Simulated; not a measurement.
```
Stack of Hf2C(OH)2 MXene under honeycomb MgO, shifted by two thirds of the diago
1.0
     3.24282    0.00000    0.00000
    -1.62141    2.80837    0.00000
     0.00000    0.00000   26.97032
H O Hf C Mg
2 3 2 1 1
Direct
  0.33333 0.66667 0.33370
  0.66667 0.33333 0.59316
  0.33333 0.66667 0.36998
  0.66667 0.33333 0.55671
  0.33333 0.66667 0.65823
  0.66667 0.33333 0.41904
  0.33333 0.66667 0.50891
  0.00000 0.00000 0.46389
  0.00000 0.00000 0.66630
# method: plane-wave DFT, PBEsol-D3(BJ), built-in PAW (and 1 further level or step)
# program: unnamed code
# settings of one run: cutoff 420 eV, 18×18×1 k-mesh, smearing width 0.05 eV, 2 layers
# cost: 9 runs, 15 min in all on 2 threads of Intel Xeon Platinum 8488C (Sapphire Rapids), shared host (the runs of this entry)
# notes: The program’s warnings: xc potential rough in thin density. There is no gap over 0.03 eV, with or without the field. The main runs have no spin polarisation; a magnetic state could lie lower and would change these results. Spin-orbit coupling is left out, which matters for the bands of elements this heavy. The MXene’s terminations sit over the metal atoms of its far layer; the site over carbon or nitrogen, which some compounds prefer, was not run.
# gap without field: none
# work function, upper face: 2.56 eV
# step between the vacuum levels: 0.155 eV
# equivalent conductor thickness, atoms held: 14.9 Å
```

[Logs are printed without paths, hosts, clocks, repeated set-up lines and the standing remarks that a program may print on its own settings, such as how far it seeks lower states.]

[Hosts, paths, dates, database ids (printed as entryN), source tags and the programs' standing remarks are cut or masked in the printed files.]

[Maps of the electrostatic potential energy from the program leave out the sawtooth potential of an applied field or a dipole correction, so their vacuum need not be flat; planar profiles and work functions include it.]
